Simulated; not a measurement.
# YTlSO (built on the sites of a database entry of YTlS2): phonon inputs changed

Wanted: the effect of changed and faulty phonon settings on YTlSO (built on the sites of a database entry of YTlS2).

Main program and level: unnamed code; DFT LDA, scalar-relativistic, plane waves, PAW.

Report form: the programs' logs are mostly left out.

The structure was built from a prototype and need not be the compound's stable phase.

## 1. The starting structure

The structure is trigonal, space group R3m (No. 160). The conventional cell has a = 3.639 Å, b = 3.639 Å, c = 21.455 Å, α = 90.00°, β = 90.00°, γ = 120.00°. Nearest to Y lie 3 O at 2.20 Å and 3 S at 2.78 Å. Nearest to Tl lie 3 S at 2.81 Å. Nearest to O lie 3 Y at 2.20 Å. S has 3 Y at 2.78 Å and 3 Tl at 2.81 Å nearest. Farther neighbours and most contacts between anions are not listed.

## 2. Modes at Γ

The cell comes from relaxations at this level that are not shown. The zone centre comes first: it holds the modes that light can see, as far as symmetry allows. The response to a homogeneous field gives the Born charges and the dielectric tensor, and its change with displacement the Raman tensors.

input.yaml reads:

```yaml
crystal:
  lattice:
    - [1.8195080225, 1.0504918231, 7.1517741229]
    - [-1.8195080225, 1.0504918231, 7.1517741229]
    - [0.0, -2.1009885167, 7.1517734075]
  atoms:
    - { symbol: "Y", position: [0.0149113291, 0.0149113291, 0.0149113291] }
    - { symbol: Tl, position: [0.509493896, 0.509493896, 0.509493896] }
    - { symbol: O, position: [0.7122789187, 0.7122789187, 0.7122789187] }
    - { symbol: S, position: [0.2633158562, 0.2633158562, 0.2633158562] }
kpoints:
  mp_grid: { grid: [9, 9, 9] }
hamiltonian:
  xc: lda
scf:
  occupations: { method: fixed }
output:
  eigenvalues: true
phonons:
  method: dfpt
  dielectric: true
  rigid_motions: translations
  raman: true
```

Launch:

```sh
dft run input.yaml --threads 8 --pin off --max-ram 14336MiB --backend cpu --events-out ev --progress --plain --runs-dir out
```

Wall time 4.5 min (8 threads of Arm Neoverse V2, shared host); peak memory 2.8 GiB; 34 min of CPU time.

This step gave:

| Item | Value |
| --- | --- |
| gap on the k-mesh | 1.634 eV |
| volume per atom | 20.50 Å³ |
| sum-rule residual before enforcement | 5.74e-5 eV/Å² |
| miss of the charge sum rule | 0.002953 e |
| estimated error of the dielectric tensor | 0.02320 |
| estimated error of the Born charges | 0.01590 e |
| point group | 3m |
| highest optical mode at the zone centre (no LO-TO term) | 388.2 cm⁻¹ |
| lowest optical zone-centre mode | 59.65 cm⁻¹ |
| mean high-frequency dielectric constant | 7.126 |
| largest Born charge (third of the trace) | 4.149 e |
| mean static dielectric constant | 17.10 |
| top of the zone-centre spectrum with the field | 474.9 cm⁻¹ |

Without the LO-TO term. Patterns of degenerate modes are one choice out of their space. The modes at Γ (shares of kinetic energy by element, %):

| mode | frequency (cm⁻¹) | symmetry | Y % | Tl % | O % | S % |
| --- | --- | --- | --- | --- | --- | --- |
| 1 | 0.0 | acoustic | 26 | 60 | 5 | 9 |
| 2 | 0.0 | acoustic | 26 | 60 | 5 | 9 |
| 3 | 0.0 | acoustic | 26 | 60 | 5 | 9 |
| 4 | 59.6 | E | 49 | 39 | 8 | 5 |
| 5 | 59.6 | E | 49 | 39 | 8 | 5 |
| 6 | 117.8 | A1 | 40 | 39 | 15 | 6 |
| 7 | 191.2 | E | 13 | 1 | 0 | 85 |
| 8 | 191.2 | E | 13 | 1 | 0 | 85 |
| 9 | 260.6 | A1 | 32 | 0 | 19 | 49 |
| 10 | 350.3 | A1 | 2 | 1 | 61 | 36 |
| 11 | 388.2 | E | 12 | 0 | 87 | 1 |
| 12 | 388.2 | E | 12 | 0 | 87 | 1 |

Displacements in mode 4 (59.6 cm⁻¹), the largest set to 1:
```
Y1   1.00  0.39  0.00
Tl2 -0.59 -0.23  0.00
O3   0.95  0.37  0.00
S4   0.51  0.20  0.00
```

Displacements in mode 7 (191.2 cm⁻¹), the largest set to 1:
```
Y1   0.00 -0.24  0.00
Tl2  0.00 -0.05  0.00
O3   0.00 -0.06  0.00
S4   0.00  1.00  0.00
```

Before it was imposed, the acoustic sum rule was missed by 5.7e-5 eV/Å² and the charge sum rule by 0.0030 e. Small misses are needed for a sound result but don't prove that mesh and cutoff are converged. The lowest optical mode is real, 59.6 cm⁻¹.

## 3. Response at finite wavevector

Stability and thermal properties need the whole zone. Linear response on a 2×2×2 q mesh gives force constants as far as a supercell of that size would, and the tensors from the zone-centre run are typed in so that the long-range dipole term is interpolated apart.

input.yaml, the sections that differ from step 2:

```yaml
kpoints:
  mp_grid: { grid: [10, 10, 10] }
phonons:
  method: dfpt
  qmesh: [2, 2, 2]
  temperatures: { t_max: 1000, t_step: 50 }
  qpath:
    path:
      - [[0.0, 0.0, 0.0], [-0.5, -0.5, -0.5], [-0.5, -0.18105028, -0.81894972]]
      - [[-0.18105028, 0.18105028, -0.5], [0.0, 0.0, -0.5], [0.0, 0.0, 0.0], [0.0, 0.34052514, -0.34052514]]
      - [[-0.34052514, 0.0, -0.65947486], [-0.5, 0.0, -0.5], [0.0, 0.0, 0.0]]
    npoints: 10
  non_analytic_term:
    high_frequency_dielectric_tensor: [[7.5026, 0.0, 0.0], [0.0, 7.5026, 0.0], [0.0, 0.0, 6.3725]]
    born_effective_charges:
      - { species: "Y", tensor: [[4.3863, 0.0, 0.0], [0.0, 4.3863, 0.0], [0.0, 0.0, 3.6742]] }
      - { species: Tl, tensor: [[1.7167, 0.0, 0.0], [0.0, 1.7167, 0.0], [0.0, 0.0, 1.6839]] }
      - { species: O, tensor: [[-3.3221, 0.0, 0.0], [0.0, -3.3221, 0.0], [0.0, 0.0, -2.978]] }
      - { species: S, tensor: [[-2.7809, 0.0, 0.0], [0.0, -2.7809, 0.0], [0.0, 0.0, -2.3802]] }
    source: "zone-centre run at this cell"
# crystal, hamiltonian, scf, output: as in step 2
```

Wall time 7.3 min (8 threads); peak memory 2.4 GiB.

This step gave:

| Item | Value |
| --- | --- |
| gap on the k-mesh | 1.528 eV |
| sum-rule residual before enforcement | 5.87e-5 eV/Å² |
| lowest frequency on the path | -9.119 cm⁻¹ |
| highest frequency on the path or at a solved wavevector | 478.7 cm⁻¹ |
| lowest optical zone-centre mode | 59.66 cm⁻¹ |
| lowest mode on the q mesh (acoustic modes at Γ apart) | 12.22 cm⁻¹ |

Frequencies (cm⁻¹) solved at each irreducible wavevector; negative means imaginary. Frequencies by wavevector, by row:

| q in reciprocal lattice units | star | mode 1 | mode 2 | mode 3 | mode 4 | mode 10 | mode 11 | mode 12 |
| --- | --- | --- | --- | --- | --- | --- | --- | --- |
| 0 0 0 | 1 | 0 | 0 | 0 | 59.7 | 350.3 | 388.2 | 388.2 |
| 0 0 -0.5 | 3 | 42.4 | 44.1 | 60.6 | 118.3 | 323.6 | 369.8 | 469.1 |
| 0 -0.5 -0.5 | 3 | 42.2 | 50.6 | 61.2 | 106.1 | 313.1 | 369.4 | 466.4 |
| -0.5 -0.5 -0.5 | 1 | 12.2 | 12.2 | 38.2 | 61.7 | 389.4 | 389.4 | 409.2 |

Symmetry leaves 4 wavevectors to solve. The lowest mode among them, the acoustic zeros apart, lies at q = (-0.5, -0.5, -0.5) and is real, 12.2 cm⁻¹. Between them the interpolated path dips to 9i cm⁻¹.

## 4. Test: a path without a q mesh

The change under test: a path without a q mesh. Against the base run the input also has no typed dielectric and Born tensors, a 9×9×9 k mesh and a cap on SCF iterations.

input.yaml, the sections that differ from step 3:

```yaml
kpoints:
  mp_grid: { grid: [9, 9, 9] }
scf:
  occupations: { method: fixed }
  max_iter: 100
phonons:
  method: dfpt
  qpath: { path: [[0, 0, 0], [0.5, 0, 0]], npoints: 10 }
# crystal, hamiltonian, output: as in step 3
```

The job ended after 0.02 s (8 threads; peak memory 0.031 GiB).

The input was rejected at the start.

The program's message: “Error: invalid value for `phonons.qpath`: set with method: dfpt but no qmesh — the dispersion is interpolated from the force constants that qmesh's solves give; without qmesh the run has at most the z …”

The fault put into the input: a path without a q mesh.

## 5. Test: Methfessel-Paxton smearing 0.05 eV

The change under test: Methfessel-Paxton smearing 0.05 eV. Smearing changes how the states near the Fermi level or the gap screen a displacement. Against the base run the input also has no typed dielectric and Born tensors.

input.yaml, the sections that differ from step 4:

```yaml
kpoints:
  mp_grid: { grid: [10, 10, 10] }
scf:
  occupations: { method: methfessel_paxton, width: 0.05 }
phonons:
  method: dfpt
  qmesh: [2, 2, 2]
  temperatures: { t_max: 1000, t_step: 50 }
  qpath:
    path:
      - [[0.0, 0.0, 0.0], [-0.5, -0.5, -0.5], [-0.5, -0.18105028, -0.81894972]]
      - [[-0.18105028, 0.18105028, -0.5], [0.0, 0.0, -0.5], [0.0, 0.0, 0.0], [0.0, 0.34052514, -0.34052514]]
      - [[-0.34052514, 0.0, -0.65947486], [-0.5, 0.0, -0.5], [0.0, 0.0, 0.0]]
    npoints: 10
# crystal, hamiltonian, output: as in step 4
```

Run time: 7.7 min. Hardware: 8 threads; peak memory 2.7 GiB; 60 min of CPU time.

Numbers from this step:

- sum-rule residual before enforcement: 4.96e-5 eV/Å²
- miss of the charge sum rule: 0.002600 e
- estimated error of the dielectric tensor: 0.02308
- estimated error of the Born charges: 0.01777 e

Frequencies (cm⁻¹) solved at each irreducible wavevector; negative means imaginary. Frequencies by wavevector, by row:

| q in reciprocal lattice units | star | mode 1 | mode 2 | mode 3 | mode 4 | mode 10 | mode 11 | mode 12 |
| --- | --- | --- | --- | --- | --- | --- | --- | --- |
| 0 0 0 | 1 | 0 | 0 | 0 | 59.7 | 350.3 | 388.2 | 388.2 |
| 0 0 -0.5 | 3 | 42.4 | 44.1 | 60.6 | 118.3 | 323.6 | 369.8 | 469.1 |
| 0 -0.5 -0.5 | 3 | 42.2 | 50.6 | 61.2 | 106.1 | 313.1 | 369.4 | 466.4 |
| -0.5 -0.5 -0.5 | 1 | 12.2 | 12.2 | 38.2 | 61.7 | 389.4 | 389.4 | 409.2 |

Without the LO-TO term. Patterns of degenerate modes are one choice out of their space. Modes at Γ, with each element's share of the kinetic energy:

| mode | frequency (cm⁻¹) | symmetry | Y % | Tl % | O % | S % |
| --- | --- | --- | --- | --- | --- | --- |
| 1 | 0.0 | acoustic | 26 | 60 | 5 | 9 |
| 2 | 0.0 | acoustic | 26 | 60 | 5 | 9 |
| 3 | 0.0 | acoustic | 26 | 60 | 5 | 9 |
| 4 | 59.7 | E | 49 | 39 | 8 | 5 |
| 5 | 59.7 | E | 49 | 39 | 8 | 5 |
| 6 | 117.8 | A1 | 40 | 39 | 15 | 6 |
| 7 | 191.2 | E | 13 | 1 | 0 | 85 |
| 8 | 191.2 | E | 13 | 1 | 0 | 85 |
| 9 | 260.6 | A1 | 32 | 0 | 19 | 49 |
| 10 | 350.3 | A1 | 2 | 1 | 61 | 36 |
| 11 | 388.2 | E | 12 | 0 | 87 | 1 |
| 12 | 388.2 | E | 12 | 0 | 87 | 1 |

With Methfessel-Paxton smearing 0.05 eV the modes on the same q mesh, paired by rank, move by less than 0.1 cm⁻¹. The gap is many times the width, so the smearing changes the occupations by next to nothing.

## 6. Results

```yaml
highest_optical_mode_at_the_zone_centre_no_lo_to_term_base: 388 cm⁻¹
lowest_optical_zone_centre_mode_base: 59.7 cm⁻¹
highest_optical_mode_at_the_zone_centre_no_lo_to_term_methfessel_paxton_smearing_0p05_ev: 388 cm⁻¹
lowest_optical_zone_centre_mode_methfessel_paxton_smearing_0p05_ev: 59.7 cm⁻¹
```

What this shows: With a path without a q mesh the run was refused at the start: a path without a q mesh. With Methfessel-Paxton smearing 0.05 eV the modes on the same q mesh, paired by rank, move by less than 0.1 cm⁻¹. The gap is many times the width, so the smearing changes the occupations by next to nothing. The q mesh stands for a supercell only 7.3 Å across, so branches between the solved wavevectors are rough. The program warns that the interpolation holds no quadrupole term, so branches close to Γ can be off in this crystal. Spin-orbit coupling is left out, which can matter for the heavy elements here. The starting cell was built on a prototype and not taken from a measurement, so the phase need not exist. These are harmonic frequencies at zero temperature: anharmonic shifts, linewidths and thermal expansion are left out.

[Logs are printed without paths, hosts, clocks, repeated set-up lines and the standing remarks that a program may print on its own settings, such as how far it seeks lower states.]

[Hosts, paths, dates, database ids (printed as entryN), source tags and the programs' standing remarks are cut or masked in the printed files.]
